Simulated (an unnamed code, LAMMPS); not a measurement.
# Ionic liquid ethylpyridinium dicyanamide with Li salt at 400 K (98 atoms): cheaper and dearer calculations compared, part 2 of 4

One fixed geometry of ionic liquid ethylpyridinium dicyanamide with Li salt at 400 K (98 atoms) is solved on a ladder of settings. A setting counts as converged where the r.m.s. difference of forces stays under 1 % of the r.m.s. force.

unnamed code; Kohn-Sham DFT, PBE+D4, PAW (set soft_2), plane waves.

The cell: 38 C, 19 N, 40 H and 1 Li. The network of contacts between molecules at the start is that of the classical potential that made the cell. The density was typed from a rule of thumb and may lie off the real one at this temperature. Sampling is at Γ alone, for a cell whose shortest periodic width is 11 Å.

So far. Step 3 (Plane-wave single point): The r.m.s. force component of 1.7 eV/Å and the pressure of 0.56 GPa set the scale for the differences below.

## 4. RPW86 exchange with PBE correlation+rVV10

The model changes to rPW86 exchange with PBE correlation+rVV10: the semilocal functional is swapped along with the treatment of dispersion, so the differences belong to both.

This step: Kohn-Sham DFT, rPW86 exchange with PBE correlation+rVV10, PAW (set soft_2), plane waves (unnamed code).

File input.yaml:

```yaml
crystal:
  lattice:
    - [10.51987, 0.0, 0.0]
    - [0.0, 10.51987, 0.0]
    - [0.0, 0.0, 10.51987]
  atoms:
    [... the 98 atom lines of step 3 ...]
kpoints:
  mp_grid: { grid: [1, 1, 1] }
hamiltonian:
  xc: { exchange: rpw86, correlation: pbe }
  dispersion: rvv10
scf:
  occupations: { method: fixed }
output:
  forces: true
  stress: true
  populations: true
  dos:
    method: { smearing: { sigma: 0.1 } }
    de: 0.1
    projected: { site_lists: { C: [C], H: [H], Li: [Li], "N": ["N"] } }
  eigenvalues: true
```

On the command line:

```bash
$ dft run input.yaml --threads 4 --pin off --max-ram 8192MiB --backend cpu --events-out ev --progress --plain --runs-dir out
```

Numbers of over 12 decimals in the logs are rounded to 6 here.

The program printed:

```text
[...]
Crystal: 98 atoms, lattice volume = 1164.209 Å³
Basis set: ecut = 420 eV, 22887 PW (Γ), exchange–correlation on 160×160×160 points (8 copies of the dense FFT grid, shifted against one another)
Bands: 243, of which v1, the nominal top of the filled ones, is band 145 counted from 1 (144 counted from 0)
Symmetry: 1 space group operations
[...]
k-points: 1
[... 5 lines on functional and potentials left out ...]
rVV10 density: all electrons in the spheres
[...]
SCF iter   1: F=—  HF=-17859.920695 eV  |F-HF|=—  |Δ(HF+E_count)|=         —  Δρ=8.59e-3  dr2=1.43e0  ethr=1.77e-3  ⟨swp⟩=5.0  Hψ=842  notcnv=0  defer=96
[...]
SCF iter  11: F=—  HF=-17859.430645 eV  |F-HF|=—  |Δ(HF+E_count)|=   4.06e-7  Δρ=3.46e-6  dr2=1.80e-7  ethr=2.24e-10  ⟨swp⟩=2.0  Hψ=290  notcnv=0  defer=90
SCF iter  12: F=-17859.430645 eV  HF=-17859.430645 eV  |F-HF|=1.42e-8  |Δ(HF+E_count)|=   4.43e-8  Δρ=1.21e-6  dr2=1.91e-8  ethr=3.45e-11  ⟨swp⟩=17.0  Hψ=1736  notcnv=0
SCF 1 converged in 12 iterations: F = -17859.430645 eV  dr2 = 1.91e-8
[...]
SCF converged after 12 iterations
Free energy (F): -17859.430645 eV
[...]
Internal energy: -17859.430645 eV  (E = F + TS)
E sigma→0 (E₀):  -17859.430645 eV
Fermi energy:    0.177558 eV
[...]
Σ components = -17859.430645   (vs F -17859.430645, Δ=0.00e0)
--- Forces (eV/Å), atoms counted from 1 ---
  atom   1  C      0.10344343     1.92915887     0.05950696
  atom   2  C     -1.14677860     0.54386639    -0.36045736
  atom   3  N      0.61333844     0.67790876     1.25041106
  atom   4  C      0.96066343     1.13661811    -2.50153480
[...]
atom  98  Li    -0.71269606     0.01462495    -0.07119853
  max |Σ_I F_I| component: 8.60e-5 eV/Å
--- Stress (GPa, compression-positive) ---
        1.122635       1.263709      -0.043892
        1.263701      -0.272095       0.618567
       -0.043897       0.618563       1.988403
  P = ⅓ Tr σ = 0.9463 GPa (9.463 kbar)
--- Band table (eV) ---
[...]
--- Löwdin populations: 98 sites ---
  site symbol       q [e]
     0      C      4.4492
     1      C      4.1543
     2      N      4.9113
[...]
97     Li      2.2728
  spilling = 0.013512 (of n_electrons = 290.000000)
```

The job ended after 15 s (4 threads of Intel Xeon Platinum 8488C (Sapphire Rapids), shared host; peak memory 1.6 GiB).

Keys that differ from the reference: hamiltonian.dispersion = "rvv10", hamiltonian.xc removed, hamiltonian.xc.correlation = "pbe" and hamiltonian.xc.exchange = "rpw86".

Forces differ from the reference by 88 meV/Å r.m.s., 5.3 % of their size; the pressure by +0.39 GPa. It took 15 s and 12 cycles; the reference's time can't be set against it, since the two runs asked for unlike analyses.

## 5. Cutoff 300 eV

The basis is cut, and this run measures the price in accuracy. It goes from 420 to 300 eV.

This step: Kohn-Sham DFT, PBE+D4, PAW (set soft_2), plane waves (unnamed code).

input.yaml, the sections that differ from step 4:

```yaml
hamiltonian:
  xc: pbe
  dispersion: d4
output:
  forces: true
  stress: true
  populations: intrinsic
  dos:
    method: { smearing: { sigma: 0.1 } }
    de: 0.1
    projected: { site_lists: { C: [C], H: [H], Li: [Li], "N": ["N"] } }
  eigenvalues: true
basis:
  ecutwfc: "300 eV"
# crystal, kpoints, scf: as in step 4
```

The program printed:

```text
Warning: basis.ecutwfc = 300 eV is below the records' recommended 420 eV, and the density's cutoff is lower with it unless basis.ecutrho_ratio is high enough to keep the records' density cutoff: compare with a run at a higher cutoff
[...]
Crystal: 98 atoms, lattice volume = 1164.209 Å³
Basis set: ecut = 300 eV, 13613 PW (Γ), exchange–correlation on 120×120×120 points (8 copies of the dense FFT grid, shifted against one another)
Bands: 243, of which v1, the nominal top of the filled ones, is band 145 counted from 1 (144 counted from 0)
Symmetry: 1 space group operations
[...]
k-points: 1
[...]
SCF iter   1: F=—  HF=-17652.472564 eV  |F-HF|=—  |Δ(HF+E_count)|=         —  Δρ=1.08e-2  dr2=1.38e0  ethr=1.77e-3  ⟨swp⟩=5.0  Hψ=841  notcnv=0  defer=94
[...]
SCF iter  12: F=-17652.190517 eV  HF=-17652.190517 eV  |F-HF|=4.13e-9  |Δ(HF+E_count)|=   2.04e-9  Δρ=8.53e-7  dr2=7.91e-9  ethr=3.45e-11  ⟨swp⟩=4.0  Hψ=538  notcnv=0
SCF 1 converged in 12 iterations: F = -17652.190517 eV  dr2 = 7.91e-9
[...]
SCF converged after 12 iterations
Free energy (F): -17652.190517 eV
[...]
Internal energy: -17652.190517 eV  (E = F + TS)
E sigma→0 (E₀):  -17652.190517 eV
Fermi energy:    0.308244 eV
[...]
--- Forces (eV/Å), atoms counted from 1 ---
  atom   1  C     -0.01400043     2.03644453     0.00065648
  atom   2  C     -0.92823816     0.59578153    -0.56338757
  atom   3  N      0.60822874     0.55282415     1.37405211
  atom   4  C      0.99701743     1.12781282    -2.62447799
  atom   5  C     -1.58674745     1.40296418     4.26319124
  atom   6  C      0.32052313    -0.48557443    -2.43205577
  atom   7  C     -0.25865918    -2.26293996     1.02282649
  atom   8  C      0.13863679     4.26247021    -1.13115412
  atom   9  H      0.32392645    -1.12770905    -0.68005337
  atom  10  H      0.12108169    -0.59237093     1.16868540
  atom  11  H      0.24238323    -0.41786273    -0.22817686
  atom  12  H      0.53084137     0.44113366     0.02908238
  atom  13  H     -1.11836331    -1.14179488     0.14840586
  atom  14  H      0.02378826    -0.18012593     0.21719673
[...]
atom  97  N     -2.83602163     2.90426593     0.67848943
  atom  98  Li    -0.70903071     0.01895610    -0.06689215
  max |Σ_I F_I| component: 4.12e-5 eV/Å
--- Stress (GPa, compression-positive) ---
        1.475236       1.393110      -0.115772
        1.393108       0.185589       0.702261
       -0.115774       0.702261       2.280007
  P = ⅓ Tr σ = 1.3136 GPa (13.136 kbar)
--- Band table (eV) ---
[...]
--- intrinsic populations: 98 sites ---
  site symbol       q [e]
     0      C      4.5423
     1      C      4.2298
     2      N      4.9601
[...]
97     Li      2.2653
  spilling = -0.000000 (of n_electrons = 290.000000)
```

It took 5 s on 4 threads; peak memory 0.89 GiB; 18 s of CPU time.

The program notes that the cutoff lies under the one recommended for these potentials.

Forces differ from the reference by 72 meV/Å r.m.s., 4.3 % of their size, over a tolerance of 1 %; the energy by +124 meV/atom and the pressure by +0.75 GPa. The setting is coarser than the default on purpose.

## 6. Charge +1 (smearing 0.025 eV, spin polarised)

One electron is taken out with the atoms held, which probes the frontier levels; spin is allowed. Besides, the occupations change to fermi-dirac smearing of 0.025 eV.

input.yaml, the sections that differ from step 5:

```yaml
total_charge: 1
scf:
  occupations: { method: fermi_dirac, width: 0.025 }
  lower_state_search: "off"
output:
  forces: true
  stress: true
  populations: true
  dos:
    method: { smearing: { sigma: 0.15 } }
    de: 0.1
    projected: { site_lists: { C: [C], H: [H], Li: [Li], "N": ["N"] } }
  eigenvalues: true
  write_density: true
  write_potential: true
  volumetric_format: npy
magnetization:
  spin_polarized: true
# crystal, kpoints, hamiltonian: as in step 5
# basis: removed
```

The program printed:

```text
[...]
Crystal: 98 atoms, lattice volume = 1164.209 Å³
Basis set: ecut = 420 eV, 22887 PW (Γ), exchange–correlation on 144×144×144 points (8 copies of the dense FFT grid, shifted against one another)
Bands: 243, of which v1, the nominal top of the filled ones, is band 145 counted from 1 (144 counted from 0)
Symmetry: 1 space group operations
[...]
k-points: 1
[...]
SCF iter   1: F=—  HF=-17722.642806 eV  |F-HF|=—  |Δ(HF+E_count)|=         —  Δρ=5.93e-2 (↑5.93e-2 ↓5.93e-2)  dr2=1.70e2  dr2_m=0.00e0  M=0.000 μB ∫|m|=0.000 μB  β_m=0.30  ethr=3.10e-3  ⟨swp⟩=6.0  Hψ=1100  notcnv=0  defer=13
[...]
spin=Collinear: Resta preconditioning applied to the charge; magnetization (m = ρ↑ − ρ↓) channel mixes plain (no charge-response kernel on spin).
SCF iter   2: F=—  HF=-17685.700707 eV  |F-HF|=—  |Δ(HF+E_count)|=    3.69e1  Δρ=3.75e-2 (↑3.75e-2 ↓3.75e-2)  dr2=5.95e1  dr2_m=0.00e0  M=0.000 μB ∫|m|=0.000 μB  β_m=0.47  ethr=3.10e-3  ⟨swp⟩=3.0  Hψ=429  notcnv=0  defer=90
SCF iter   3: F=—  HF=-17669.307357 eV  |F-HF|=—  |Δ(HF+E_count)|=    1.64e1  Δρ=1.89e-2 (↑1.89e-2 ↓1.89e-2)  dr2=2.19e1  dr2_m=0.00e0  M=0.000 μB ∫|m|=0.000 μB  β_m=0.43  ethr=3.10e-3  ⟨swp⟩=3.0  Hψ=439  notcnv=0  defer=90
[...]
SCF iter  37: F=-17664.299391 eV  HF=-17664.299391 eV  |F-HF|=2.29e-9  |Δ(HF+E_count)|=  3.06e-10  Δρ=3.60e-7 (↑1.21e-7 ↓3.60e-7)  dr2=2.85e-9  dr2_m=3.88e-10  M=0.998 μB ∫|m|=1.241 μB  β_m=0.20  ethr=5.62e-12  ⟨swp⟩=5.0  Hψ=1859  notcnv=0
SCF iter  38: F=-17664.299391 eV  HF=-17664.299391 eV  |F-HF|=1.38e-10  |Δ(HF+E_count)|=  2.18e-11  Δρ=1.31e-7 (↑9.05e-8 ↓1.31e-7)  dr2=2.76e-10  dr2_m=9.50e-11  M=0.998 μB ∫|m|=1.241 μB  ethr=1.00e-12  ⟨swp⟩=4.5  Hψ=1764  notcnv=0
SCF 1 converged in 38 iterations: F = -17664.299391 eV  dr2 = 2.76e-10
[...]
SCF converged after 38 iterations
Magnetization: 0.9984 μB (144.9992 up, 144.0008 down)
Absolute magnetization: 1.2419 μB (∫|ρ↑−ρ↓|, with the PAW one-centre terms)
[...]
Per-site moments (μB) at R_I (Å): [(0.000183749, 0.436605), (5.679669832281898e-6, 0.439384), (-0.000111697, 0.559969), (0.000186617, 0.447828), (0.000130714, [...]
Free energy (F): -17664.299391 eV
[...]
Internal energy: -17664.248722 eV  (E = F + TS)
E sigma→0 (E₀):  -17664.274056 eV
Entropy (-TS):   -0.050669 eV (-0.517 meV/atom)
Fermi energy:    -0.178995 eV
[...]
Σ components = -17664.299391   (vs F -17664.299391, Δ=0.00e0)
--- Forces (eV/Å), atoms counted from 1 ---
  atom   1  C      0.01291117     2.05913546     0.03631215
  atom   2  C     -0.96233410     0.60411476    -0.55494616
  atom   3  N      0.62733663     0.64921096     1.22767170
  atom   4  C      0.99455934     0.95284511    -2.67665841
[...]
atom  98  Li    -0.65088993     0.06381915    -0.06632661
  max |Σ_I F_I| component: 2.01e-5 eV/Å
--- Stress (GPa, compression-positive) ---
        1.310593       1.157569       0.047061
        1.157567      -0.392257       0.544889
        0.047060       0.544888       1.745601
  P = ⅓ Tr σ = 0.8880 GPa (8.880 kbar)
--- Band table (eV) ---
[...]
--- Löwdin populations: 98 sites ---
  site symbol       q [e]    m [muB]
     0      C      4.4625     0.0006
     1      C      4.1637     0.0001
     2      N      4.9065    -0.0002
[...]
97     Li      2.2603    -0.0004
  spilling = 0.013595 (of n_electrons = 289.000000)
```

Wall time 23 s (4 threads); peak memory 1.9 GiB; 85 s of CPU time.

The program notes that spin was on with no starting moments.

Keys that differ from the reference: magnetization.spin_polarized = true, scf.lower_state_search = "off", scf.occupations.method = "fermi_dirac", scf.occupations.width = 0.025 and total_charge = 1.

Forces differ from the reference by 49 meV/Å r.m.s., 2.9 % of their size. It took 3.5 times the reference's time (shared host, so rough). The charged cell sits on a uniform background, and 4 levels, counted over both spins, are partly filled, with a moment of 1.00 μB; smearing, self-interaction or a start without moments can each leave the charge so.

Numbers from this run:

```
free energy                             : -17664.2994 eV
free energy per atom                    : -180.2480 eV/atom
SCF cycles                              : 38
pressure                                : 0.888 GPa
r.m.s. force component                  : 1.645 eV/Å
longest force                           : 7.904 eV/Å
Fermi energy                            : -0.179 eV
levels partly filled by over 2 per cent : 4
total moment                            : 0.9984 μB
absolute moment                         : 1.242 μB
spilling of the projection              : 0.01359
```

Length of the force by element and coordination:

```csv
element,coordination,atoms,mean length of the force (eV/Å),spread,least,most
C,all,38,3.13,2.04,0.613,7.90
C,2,9,5.66,2.12,1.50,7.90
C,3,21,2.44,1.27,0.613,5.60
C,4,8,2.12,0.963,1.01,3.72
H,all,40,1.28,0.686,0.278,3.24
Li,all,1,0.657,0,0.657,0.657
N,all,19,2.73,1.44,0.723,4.77
N,1,7,1.99,1.25,0.723,3.98
N,2,7,3.52,1.41,0.946,4.77
N,3,5,2.67,1.11,1.52,4.62
```

Löwdin charges by element and coordination (they lack the spilled electrons, 0.040 e an atom on average):

```csv
element,coordination,atoms,mean charge (e),spread,least,most
C,all,38,-0.0153,0.214,-0.471,0.302
C,2,9,0.272,0.016,0.245,0.302
C,3,21,-0.0246,0.0706,-0.108,0.191
C,4,8,-0.313,0.149,-0.471,-0.154
H,all,40,0.225,0.0168,0.187,0.256
Li,all,1,0.740,0,0.740,0.740
N,all,19,-0.224,0.176,-0.407,0.120
N,1,7,-0.287,0.0221,-0.334,-0.255
N,2,7,-0.325,0.0252,-0.366,-0.288
N,3,5,0.0077,0.207,-0.407,0.120
```

Magnetic moments by element and coordination:

```csv
element,coordination,atoms,mean moment (μB),spread,least,most
C,all,38,-9.0e-4,0.0018,-0.0061,2.0e-4
C,2,9,-0.0039,0.0013,-0.0061,-0.0016
C,3,21,0,4.0e-4,-0.0019,2.0e-4
C,4,8,1.0e-4,1.0e-4,0,2.0e-4
H,all,40,0,0,0,2.0e-4
Li,all,1,2.0e-4,0,2.0e-4,2.0e-4
N,all,19,0.0258,0.0272,-1.0e-4,0.107
N,1,7,0.0184,0.0073,0.0074,0.0277
N,2,7,0.047,0.0327,0.0127,0.107
N,3,5,0.0066,0.0132,-1.0e-4,0.033
```

States in the cell by windows of 1 eV, zero at the Fermi level; the larger projections on atomic orbitals stand beside the total:

```csv
from (eV),to (eV),total up,total down,C p,N p,H s,C s
-14,-13,3.1,3.1,0.7,0.7,1.2,3.4
-13,-12,0.0,0.0,0.0,0.0,0.0,0.0
-12,-11,8.0,8.0,5.6,2.3,2.3,5.3
-11,-10,3.9,3.9,2.9,0.6,1.8,2.3
-10,-9,0.1,0.1,0.1,0.0,0.0,0.1
-9,-8,9.6,9.6,8.1,5.2,2.2,3.0
-8,-7,7.1,7.1,8.4,2.4,2.0,1.1
-7,-6,10.4,10.4,11.8,2.6,4.8,1.1
-6,-5,7.1,6.9,8.7,1.8,2.7,0.2
-5,-4,19.3,18.6,20.7,9.5,5.0,0.4
-4,-3,18.6,18.8,15.2,12.2,5.3,0.5
-3,-2,16.5,17.0,16.9,13.4,1.5,0.2
-2,-1,7.4,7.5,5.7,7.5,0.1,0.2
-1,0,5.0,3.7,0.1,8.4,0.0,0.0
0,1,0.0,1.3,0.0,1.3,0.0,0.0
1,2,0.1,0.1,0.2,0.0,0.0,0.0
2,3,4.6,4.6,6.9,1.8,0.1,0.1
3,4,3.4,3.4,6.2,0.1,0.1,0.1
4,5,5.2,5.0,2.7,2.6,0.9,1.7
```

Between -26 and -14 eV lie 56 more states.

The levels nearest the highest filled one (over half full), pooled over k-points and spins:

```csv
level less the highest filled one (eV),occupation
-0.175,0.999
-0.102,0.986
-0.0632,0.937
-0.0436,0.872
-0.0128,0.664
0,0.542
2.15,0
2.16,0
2.33,0
2.33,0
2.48,0
2.49,0
```

Spin density in the bc plane at fractional x = 0.002, with atoms of H and C and N within 0.2 Å of it.

Values in units of 1e-2 e/Å³, 13 rows by 16 columns, each cell a mean:
```
 0.0  0.0  0.0  0.0  0.0  0.0  0.0  0.0  0.0  0.0  0.0  0.0  0.0  0.0  0.0  0.0
 0.0  0.0  0.0  0.0  0.0  0.0  0.0  0.0  0.0  0.0  0.0  0.0  0.0  0.0  0.0  0.0
 0.0  0.0  0.0  0.0  0.0  0.0  0.0  0.0  0.0  0.0  0.0  0.0  0.0  0.0  0.0  0.0
 0.0  0.0  0.0  0.0  1.7  1.3 -0.2 -0.2  0.5  0.6  0.0  0.0  0.0  0.0  0.0  0.0
 0.0  0.0  0.0  0.0  1.6  1.3 -0.1 -0.2  0.1  0.2  0.0  0.0  0.0  0.0  0.0  0.0
 0.0  0.0  0.0 -0.1 -0.3 -0.1  0.0  0.0  0.0  0.0  0.0  0.0  0.0  0.0  0.0  0.0
 0.0  0.0  0.1  0.4  0.0  0.0  0.0  0.0  0.0  0.0  0.0  0.0  0.0  0.0  0.0  0.0
 0.0  0.0  0.1  0.4  0.0  0.0  0.0  0.0  0.0  0.0  0.0  0.0  0.0  0.0  0.0  0.0
 0.0  0.0  0.0  0.0  0.0  0.0  0.0  0.0  0.0  0.0  0.0  0.0  0.0  0.0  0.0  0.0
 0.0  0.0  0.0  0.0  0.0  0.0  0.0  0.0  0.0  0.0  0.0  0.0  0.0  0.0  0.0  0.0
 0.0  0.0  0.0  0.0  0.0  0.0  0.0  0.0  0.0  0.0  0.0  0.0  0.0  0.0  0.0  0.0
 0.0  0.0  0.0  0.0  0.0  0.0  0.0  0.0  0.0  0.0  0.0  0.0  0.0  0.0  0.0  0.0
 0.0  0.0  0.0  0.0  0.0  0.0  0.0  0.0  0.0  0.0  0.0  0.0  0.0  0.0  0.0  0.0
```
Columns run along b (10.5 Å), rows up along c (10.5 Å). Atoms in or near the plane, at fractional coordinates: H at (0.71, 0.89), H at (0.00, 0.88), H at (0.92, 0.46), C at (0.58, 0.35), N at (0.51, 0.23), N at (0.55, 0.70), C at (0.44, 0.69), N at (0.30, 0.69), C at (0.25, 0.55), N at (0.21, 0.46).

Valence density in the bc plane at fractional x = 0.002, with atoms of H and C and N within 0.2 Å of it. It is the smooth field of the valence electrons, not physical close to the nuclei.

Ten even steps from '0' (0.0 e/Å³) to '9' (3.7 e/Å³), each cell a mean:
```
000000001232111100000000110000
100000000110000000000122222211
310000000000000000001333344444
200000000000000000000111122233
000000000000000000000000001110
000000001110112232100000001100
000000026743346787300000001111
200000037854446887300000001244
200000024422223332100000001344
000000134210000000000000002321
000001454200000000000000012210
000014784100000000000000012320
000027983100000000000000002430
000026851000000011100000000110
000001210000000134321000000000
000000000000000144432100000000
000000000000111344221000000000
000000000012236873100000000000
000000000123347983000000000000
000000011333213553100000000000
000000113442101233210000000000
000000012453101232210000000000
000000001354322221000000000000
000000001344322210000000000000
```
Columns run along b (10.5 Å), rows up along c (10.5 Å). Atoms in or near the plane, at fractional coordinates: H at (0.71, 0.89), H at (0.00, 0.88), H at (0.92, 0.46), C at (0.58, 0.35), N at (0.51, 0.23), N at (0.55, 0.70), C at (0.44, 0.69), N at (0.30, 0.69), C at (0.25, 0.55), N at (0.21, 0.46).

## 7. Functional BLYP+D4

BLYP pairs Becke exchange with LYP correlation, a common choice for molecules and liquids; it tends to underbind solids. Besides, the parameters of the dispersion term change with the functional.

This step: Kohn-Sham DFT, BLYP+D4, PAW (set soft_2), plane waves (unnamed code).

input.yaml, the sections that differ from step 6:

```yaml
hamiltonian:
  xc: blyp
  dispersion: d4
scf:
  occupations: { method: fixed }
output:
  forces: true
  stress: true
  populations: intrinsic
  dos:
    method: { smearing: { sigma: 0.15 } }
    de: 0.1
    projected: { site_lists: { C: [C], H: [H], Li: [Li], "N": ["N"] } }
  eigenvalues: true
# crystal, kpoints: as in step 6
# total_charge: removed
# magnetization: removed
```

The program printed:

```text
[...]
Crystal: 98 atoms, lattice volume = 1164.209 Å³
Basis set: ecut = 420 eV, 22887 PW (Γ), exchange–correlation on 144×144×144 points (8 copies of the dense FFT grid, shifted against one another)
Bands: 243, of which v1, the nominal top of the filled ones, is band 145 counted from 1 (144 counted from 0)
Symmetry: 1 space group operations
[...]
k-points: 1
[...]
SCF iter   1: F=—  HF=-17731.947773 eV  |F-HF|=—  |Δ(HF+E_count)|=         —  Δρ=1.08e-2  dr2=1.72e0  ethr=1.77e-3  ⟨swp⟩=5.0  Hψ=841  notcnv=0  defer=95
[...]
SCF iter  11: F=—  HF=-17731.457545 eV  |F-HF|=—  |Δ(HF+E_count)|=   3.90e-7  Δρ=3.32e-6  dr2=1.57e-7  ethr=2.68e-10  ⟨swp⟩=2.0  Hψ=293  notcnv=0  defer=90
SCF iter  12: F=-17731.457545 eV  HF=-17731.457545 eV  |F-HF|=3.92e-9  |Δ(HF+E_count)|=   4.51e-8  Δρ=1.32e-6  dr2=2.33e-8  ethr=3.45e-11  ⟨swp⟩=17.0  Hψ=1753  notcnv=0
SCF 1 converged in 12 iterations: F = -17731.457545 eV  dr2 = 2.33e-8
[...]
SCF converged after 12 iterations
Free energy (F): -17731.457545 eV
[...]
Internal energy: -17731.457545 eV  (E = F + TS)
E sigma→0 (E₀):  -17731.457545 eV
Fermi energy:    0.521305 eV
[...]
Σ components = -17731.457545   (vs F -17731.457545, Δ=0.00e0)
--- Forces (eV/Å), atoms counted from 1 ---
  atom   1  C      0.21145743     1.85073254     0.11175357
  atom   2  C     -1.34242734     0.54329525    -0.29726374
  atom   3  N      0.61265393     0.74715952     1.18462221
  atom   4  C      0.95404099     1.12890809    -2.43430019
[...]
atom  98  Li    -0.78234219     0.00214847    -0.05586953
  max |Σ_I F_I| component: 7.90e-5 eV/Å
--- Stress (GPa, compression-positive) ---
        0.799463       1.055466       0.090976
        1.055468      -0.983588       0.477080
        0.090978       0.477082       1.291401
  P = ⅓ Tr σ = 0.3691 GPa (3.691 kbar)
--- Band table (eV) ---
[...]
--- intrinsic populations: 98 sites ---
  site symbol       q [e]
     0      C      4.5187
     1      C      4.2133
     2      N      4.9660
[...]
97     Li      2.2674
  spilling = 0.000000 (of n_electrons = 290.000000)
```

The job ended after 7.1 s (4 threads; peak memory 1.3 GiB).

Forces differ from the reference by 163 meV/Å r.m.s., 9.8 % of their size; the pressure by -0.19 GPa and the gap by +0.0098 eV.

[end of part 2 of 4]

[Logs are printed without paths, hosts, clocks, repeated set-up lines and the standing remarks that a program may print on its own settings, such as how far it seeks lower states.]

[Hosts, paths, dates, database ids (printed as entryN), source tags and the programs' standing remarks are cut or masked in the printed files.]
